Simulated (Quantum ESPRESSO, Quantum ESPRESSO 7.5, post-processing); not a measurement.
# 1T-ZrS2 on 1T-SnS2, AA stacking, stepped through the field along the normal

Wanted: a table for 1T-ZrS2 on 1T-SnS2, AA stacking against the field along the normal, and what can be fitted to it.

Main program and level: Quantum ESPRESSO 7.5; plane-wave DFT, PBE, GBRV ultrasoft pseudopotentials (geometry by pw.x at PBE-D3(BJ), GBRV ultrasoft).

Most raw output is cut from this account.

## 1. Starting point

The cell holds 6 atoms: 4 S, 1 Sn and 1 Zr. Its edges and angles: a = 3.690 Å, b = 3.690 Å, c = 25.166 Å, α = 90.0°, β = 90.0°, γ = 120.0°. Vacuum lies along c.

Set-up: Cell and atoms are relaxed without a field with a D3(BJ) correction and then held. Sawtooth field with dipole correction, 17 Å of vacuum in the starting cell, Fermi-Dirac smearing of 0.002 Ry; bands along a path at each field.

Members -0.05, 0.1, -0.1, 0.2, -0.2, 0.3 and -0.3 took the same steps and show in the table alone.

## 2. Variable-cell relaxation of the reference

What the set-up leaves free in this member is relaxed.

The input, ref.relax.in:

```
&control
  prefix = 'ref.relax'
  outdir = './out'
  pseudo_dir = './pseudo'
  nstep = 80
  forc_conv_thr = 0.0004
  calculation = 'vc-relax'
  etot_conv_thr = 1e-06
/
&system
  ibrav = 0
  nat = 6
  ntyp = 3
  ecutwfc = 50
  ecutrho = 250
  vdw_corr = 'grimme-d3'
  dftd3_version = 4
  occupations = 'smearing'
  smearing = 'fd'
  degauss = 0.004
/
&electrons
  conv_thr = 1e-09
  mixing_beta = 0.4
  electron_maxstep = 120
  mixing_mode = 'plain'
/
&ions
/
&cell
  cell_dofree = '2Dxy'
  press_conv_thr = 0.3
/
ATOMIC_SPECIES
  S   32.0600  s_pbe_v1.4.uspp.F.UPF
  Sn  118.7100  sn_pbe_v1.4.uspp.F.UPF
  Zr  91.2240  zr_pbe_v1.uspp.F.UPF
CELL_PARAMETERS angstrom
  3.69000000000000 0.00000000000000 0.00000000000000
  -1.84500000000000 3.19563373996458 0.00000000000000
  0.00000000000000 0.00000000000000 25.16597097281824
ATOMIC_POSITIONS crystal
  S   0.666666666700 0.333333333300 0.337757681163
  Sn  0.000000000000 0.000000000000 0.373821595498
  S   0.333333333300 0.666666666700 0.409885509834
  S   0.666666666700 0.333333333300 0.537041342742
  Zr  0.000000000000 0.000000000000 0.599641830789
  S   0.333333333300 0.666666666700 0.662242318837
K_POINTS automatic
  12 12 1 0 0 0
```

Run with:

```
$ OMP_NUM_THREADS=1 mpirun -n 4 pw.x -nk 4 -in ref.relax.in > ref.relax.out
```

Elapsed: 29 min, on 4 MPI ranks of Arm Neoverse V1, shared host; peak memory 1.1 GiB.

Relaxation path (22 of 25):

```
step  energy less that of the first step (eV)  largest force (eV/Å)  volume (Å³)
   1                                   0.0000                6.3117       296.75
   2                                  -1.7440                4.3715       305.25
   3                                  -2.8753                2.6669       310.67
   4                                  -3.5986                0.4572       313.86
   6                                  -3.7391                0.2178       305.85
   7                                  -3.7840                0.4741       299.56
   8                                  -3.8111                0.4994       294.49
   9                                  -3.8245                0.3618       292.23
  10                                  -3.8363                0.1991       290.33
  11                                  -3.8401                0.0865       289.88
  12                                  -3.8406                0.0313       290.02
  14                                  -3.8408                0.0383       290.13
  15                                  -3.8409                0.0477       290.17
  16                                  -3.8413                0.0571       290.20
  17                                  -3.8417                0.0655       290.21
  18                                  -3.8424                0.0721       290.20
  19                                  -3.8433                0.0738       290.14
  20                                  -3.8442                0.0626       290.01
  22                                  -3.8447                0.0165       289.72
  23                                  -3.8447                0.0032       289.65
  24                                  -3.8447                0.0004       289.64
  25                                  -3.8352                0.0005       289.64
```

```
cell as run  before  after  change
      a (Å)   3.690  3.645  -1.2 %
      b (Å)   3.690  3.645  -1.2 %
```

The atoms that moved most (Å, along periodic axes as changes of fractional coordinates times the final cell, across vacuum about the mean position):

```
atom     dx     dy      dz  length
  S1  0.000  0.000  -0.650   0.650
  S3  0.000  0.000   0.513   0.513
  S4  0.000  0.000   0.185   0.185
 Zr5  0.000  0.000   0.067   0.067
 Sn2  0.000  0.000  -0.067   0.067
  S6  0.000  0.000  -0.049   0.049
```

 The last row is no step: it is a fresh SCF in the final cell with a new plane-wave basis, +10 meV from the row before.

This step gave:

```
free energy  : -4834.5990 eV
Fermi energy : 0.2977 eV
```

## 3. SCF with pw.x, 0 V/Å

The self-consistent run of this member.

Level of this step: plane-wave DFT, PBE, GBRV ultrasoft pseudopotentials (Quantum ESPRESSO 7.5).

The input, m0.scf.in:

```
&control
  prefix = 'm0.scf'
  outdir = './out'
  pseudo_dir = './pseudo'
  calculation = 'scf'
  tprnfor = .true.
  tefield = .true.
  dipfield = .true.
/
&system
  ibrav = 0
  nat = 6
  ntyp = 3
  ecutwfc = 40
  ecutrho = 200
  occupations = 'smearing'
  smearing = 'fd'
  degauss = 0.002
  edir = 3
  emaxpos = 0.97
  eopreg = 0.04
  eamp = 0.0
  nbnd = 31
/
&electrons
  conv_thr = 1e-09
  mixing_beta = 0.4
  electron_maxstep = 120
  mixing_mode = 'plain'
/
ATOMIC_SPECIES
  S   32.0600  s_pbe_v1.4.uspp.F.UPF
  Sn  118.7100  sn_pbe_v1.4.uspp.F.UPF
  Zr  91.2240  zr_pbe_v1.uspp.F.UPF
CELL_PARAMETERS angstrom
  3.64549493600000 0.00000000000000 0.00000000000000
  -1.82274746800000 3.15709122400000 0.00000000000000
  0.00000000000000 0.00000000000000 25.16597097300000
ATOMIC_POSITIONS crystal
  S   0.666666666700 0.333333333300 0.311944992700
  Sn  0.000000000000 0.000000000000 0.371162005100
  S   0.333333333300 0.666666666700 0.430264647300
  S   0.666666666700 0.333333333300 0.544411380200
  Zr  0.000000000000 0.000000000000 0.602321053900
  S   0.333333333300 0.666666666700 0.660286199700
K_POINTS automatic
  12 12 1 0 0 0
```

Run with:

```
$ OMP_NUM_THREADS=1 mpirun -n 4 pw.x -nk 4 -in m0.scf.in > m0.scf.out
```

Wall time 15 min (4 MPI ranks); peak memory 0.98 GiB; 61 min of CPU time.

This step gave:

```
free energy                          : -4832.8278 eV
Fermi energy                         : 0.3025 eV
dipole along the normal              : 0.001457 e·Å
valence top, on the run's zero       : -0.2080 eV
conduction bottom, on the run's zero : 0.8337 eV
gap by band count                    : 1.042 eV
```

## 4. Electrostatic potential, 0 V/Å

plot_num = 11 writes the bare and Hartree potential, from which vacuum levels or, in a crystal, the mean potential are read.

The input, m0.pot.in:

```
&inputpp
  prefix = 'm0.scf'
  outdir = './out'
  filplot = 'm0.pot.dat'
  plot_num = 11
/
```

Run with:

```
$ OMP_NUM_THREADS=1 mpirun -n 4 pp.x -in m0.pot.in > m0.pot.out
```

Wall time 1.3 s (4 MPI ranks); peak memory 0.11 GiB; 4.8 s of CPU time.

This step gave:

| Property | Result |
| --- | --- |
| slope of the potential above | 1.25e-5 eV/Å |
| upper vacuum line continued to the top atoms, over the valence top | 6.429 eV |
| slope of the potential below | -1.02e-5 eV/Å |
| lower vacuum line continued to the bottom atoms, over the valence top | 6.452 eV |
| vacuum level at the upper face over the valence top of the mesh | 6.429 eV |
| vacuum level at the lower face over the valence top of the mesh | 6.452 eV |

The potential energy, planar mean oscillates, so the rows of the table below give means over windows of 1 Å about each position, cut where the curve ends. Its maxima inside the range that stand out by 2 % of the span (Å: eV): 8.5: -4.77, 10.3: -4.93, 12.2: 5.55, 14.3: -5.57, 16.0: -5.57. Its minima: 7.9: -8.95, 9.3: -12.6, 10.7: -8.91, 13.7: -9.11, 15.1: -20.2, 16.5: -9.07.

Electrostatic potential energy of an electron, with the sawtooth; zero at the highest filled level of the SCF mesh. Potential energy, planar mean against z; means over each step:

```
z (Å)  potential energy, planar mean (eV)
    0                                6.45
    1                                6.45
    2                                6.45
    3                                6.45
    4                                6.45
    5                                6.44
    6                                6.27
    7                                2.54
    8                               -7.05
    9                               -9.46
   10                               -7.41
   11                               -5.70
   12                                4.62
   13                               0.795
   14                               -7.49
   15                               -15.8
   16                               -8.13
   17                               -3.30
   18                                5.68
   19                                6.40
   20                                6.43
   21                                6.43
   22                                6.43
   23                                6.43
   24                                6.43
   25                                6.44
```

## 5. Bands along a path, 0 V/Å

Bands along a path place the edges.

m0.bands.in, as its differences from the input of step 3:

```diff
@@ -1,7 +1,6 @@
 &control
-  prefix = 'm0.scf'
+  prefix = 'm0.bands'
   outdir = './out'
   pseudo_dir = './pseudo'
-  calculation = 'scf'
-  tprnfor = .true.
+  calculation = 'bands'
   tefield = .true.
@@ -25,6 +24,6 @@
 &electrons
-  conv_thr = 1e-09
+  conv_thr = 1e-07
   mixing_beta = 0.4
   electron_maxstep = 120
-  mixing_mode = 'plain'
+  mixing_mode = 'local-TF'
 /
@@ -45,3 +44,7 @@
   S   0.333333333300 0.666666666700 0.660286199700
-K_POINTS automatic
-  12 12 1 0 0 0
+K_POINTS crystal_b
+4
+  0.0000000000 0.0000000000 0.0000000000 10
+  0.5000000000 0.0000000000 0.0000000000 10
+  0.3333333333 0.3333333333 0.0000000000 10
+  0.0000000000 0.0000000000 0.0000000000 1
```

Run with:

```
$ cp -r out/m0.scf.save out/m0.bands.save
$ cp out/m0.scf.xml out/m0.bands.xml
$ OMP_NUM_THREADS=1 mpirun -n 4 pw.x -nk 4 -in m0.bands.in > m0.bands.out
```

Elapsed: 51 s, on 4 MPI ranks; peak memory 0.45 GiB; 3.4 min of CPU time.

Read from the output:

```
valence top, on the run's zero       : -0.2083 eV
conduction bottom, on the run's zero : 0.8334 eV
```

Band numbers count within the set of bands kept for display. The electronic bands at the labelled points (eV, zero at the highest filled level of the SCF mesh; v1 is the highest filled band, c1 the lowest empty one):

```
  point     v4     v3     v2     v1    c1    c2    c3    c4
      Γ  -0.38  -0.38   0.00   0.00  1.70  1.70  2.23  2.73
halfway  -0.96  -0.86  -0.38  -0.37  1.50  2.32  2.88  3.28
      M  -1.22  -0.95  -0.79  -0.56  1.04  1.40  3.47  3.80
halfway  -1.84  -1.41  -0.89  -0.79  1.81  2.06  3.39  3.48
      K  -1.83  -1.60  -1.00  -0.90  2.30  2.50  3.17  3.20
halfway  -1.53  -1.16  -0.66  -0.42  2.11  2.39  2.61  3.59
      Γ  -0.38  -0.38   0.00   0.00  1.70  1.70  2.23  2.73
```

Along this path the valence top lies at Γ and the conduction bottom at M.

## 6. Ground state, 0.05 V/Å

m1.scf.in, as its differences from the input of step 3:

```diff
@@ -1,3 +1,3 @@
 &control
-  prefix = 'm0.scf'
+  prefix = 'm1.scf'
   outdir = './out'
@@ -21,3 +21,3 @@
   eopreg = 0.04
-  eamp = 0.0
+  eamp = 0.00097235
   nbnd = 31
@@ -29,2 +29,3 @@
   mixing_mode = 'plain'
+  startingpot = 'file'
 /
```

Run with:

```
$ cp -r out/m0.scf.save out/m1.scf.save
$ OMP_NUM_THREADS=1 mpirun -n 4 pw.x -nk 4 -in m1.scf.in > m1.scf.out
```

It took 2.3 min on 4 MPI ranks; peak memory 0.94 GiB.

This step gave:

- free energy: -4832.8287 eV
- Fermi energy: 0.3252 eV
- dipole along the normal: 0.03200 e·Å
- valence top, on the run's zero: -0.1875 eV
- conduction bottom, on the run's zero: 0.8442 eV
- gap by band count: 1.032 eV

## 7. Self-consistent run, 0.4 V/Å

m9.scf.in, as its differences from the input of step 6:

```diff
@@ -1,3 +1,3 @@
 &control
-  prefix = 'm1.scf'
+  prefix = 'm9.scf'
   outdir = './out'
@@ -21,3 +21,3 @@
   eopreg = 0.04
-  eamp = 0.00097235
+  eamp = 0.00777876
   nbnd = 31
```

Run with:

```
$ cp -r out/m0.scf.save out/m9.scf.save
$ OMP_NUM_THREADS=1 mpirun -n 4 pw.x -nk 4 -in m9.scf.in > m9.scf.out
```

The job ended after 4.6 min (4 MPI ranks; peak memory 0.96 GiB; 18 min of CPU time).

Numbers from this step:

```
free energy                          : -4832.8775 eV
Fermi energy                         : 0.3824 eV
dipole along the normal              : 0.2469 e·Å
valence top, on the run's zero       : -0.04662 eV
conduction bottom, on the run's zero : 0.8235 eV
gap by band count                    : 0.8701 eV
```

## 8. Self-consistent run, -0.4 V/Å

m10.scf.in, as its differences from the input of step 7:

```diff
@@ -1,3 +1,3 @@
 &control
-  prefix = 'm9.scf'
+  prefix = 'm10.scf'
   outdir = './out'
@@ -21,3 +21,3 @@
   eopreg = 0.04
-  eamp = 0.00777876
+  eamp = -0.00777876
   nbnd = 31
```

Run with:

```
$ cp -r out/m0.scf.save out/m10.scf.save
$ OMP_NUM_THREADS=1 mpirun -n 4 pw.x -nk 4 -in m10.scf.in > m10.scf.out
```

Elapsed: 4.8 min, on 4 MPI ranks; peak memory 0.95 GiB; 19 min of CPU time.

Read from the output:

| Quantity | Value |
| --- | --- |
| free energy | -4832.8764 eV |
| Fermi energy | 0.2176 eV |
| dipole along the normal | -0.2442 e·Å |
| valence top, on the run's zero | -0.2966 eV |
| conduction bottom, on the run's zero | 0.7015 eV |
| gap by band count | 0.9981 eV |

## 9. The series side by side

The series in one table, energies over the lowest:

```
the field along the normal  dipole (e Å)  gap along the path (eV)  upper vacuum line at the top atoms, over the zero (eV)  lower vacuum line at the bottom atoms, over the zero (eV)  energy (eV)
                  -0.4 V/Å       -0.2442                   0.9917                                                   6.723                                                      6.391       0.0011
                  -0.3 V/Å       -0.1827                    1.065                                                     6.7                                                      6.457       0.0225
                  -0.2 V/Å       -0.1212                    1.064                                                   6.611                                                      6.459       0.0377
                  -0.1 V/Å      -0.05996                    1.056                                                   6.521                                                      6.455       0.0467
                 -0.05 V/Å      -0.02921                     1.05                                                   6.475                                                      6.454       0.0489
                     0 V/Å      0.001457                    1.042                                                   6.429                                                      6.452       0.0496
                  0.05 V/Å         0.032                    1.032                                                   6.385                                                       6.45       0.0488
                   0.1 V/Å       0.06281                    1.019                                                   6.338                                                      6.449       0.0464
                   0.2 V/Å        0.1241                   0.9842                                                   6.249                                                      6.447       0.0371
                   0.3 V/Å        0.1855                   0.9341                                                    6.16                                                      6.446       0.0216
                   0.4 V/Å        0.2469                   0.8702                                                   6.072                                                      6.447       0.0000
```

## 10. By hand

4πα/A = 180.95 × 0.6135 e Å²/V / 11.509 Å² = 9.65 Å.

In linear response the energy changes by −(p₀ + p)E/2: at 0.2 V/Å, −(0.0015 + 0.1241) × 0.2/2 = -0.0126 eV; the runs give -0.0125 eV.

## 11. Summary of results

- 4πα/A from the weak fields: 9.65 Å
- gap along the path, at -0.4 V/Å and at 0.4 V/Å: 0.99, 0.87 eV
- upper vacuum line at the top atoms, over the zero, at -0.4 V/Å and at 0.4 V/Å: 6.72, 6.07 eV
- lower vacuum line at the bottom atoms, over the zero, at -0.4 V/Å and at 0.4 V/Å: 6.39, 6.45 eV

What this shows: The series holds 11 members; 4πα/A from the weak fields: 9.65 Å (PBE, GBRV ultrasoft). The strongest fields leave the weak-field line by 0.1 % of the induced dipole. From -0.4 V/Å to 0.4 V/Å the gap along the path goes from 0.99 to 0.87 eV by way of 1.06 at -0.3 V/Å. From -0.4 V/Å to 0.4 V/Å the upper vacuum line at the top atoms, over the zero falls from 6.72 to 6.07 eV. From -0.4 V/Å to 0.4 V/Å the lower vacuum line at the bottom atoms, over the zero stays within 0.068 eV. Ions are held; semilocal gaps are too small; in strong fields empty levels can belong to the vacuum; one stacking. The layers share one strained lattice.

[Logs are printed without paths, hosts, clocks, repeated set-up lines and the standing remarks that a program may print on its own settings, such as how far it seeks lower states.]

[Hosts, paths, dates, database ids (printed as entryN), source tags and the programs' standing remarks are cut or masked in the printed files.]

[Maps of the electrostatic potential energy from the unnamed code leave out the sawtooth potential of an applied field or a dipole correction, so their vacuum need not be flat; planar profiles and work functions include it.]
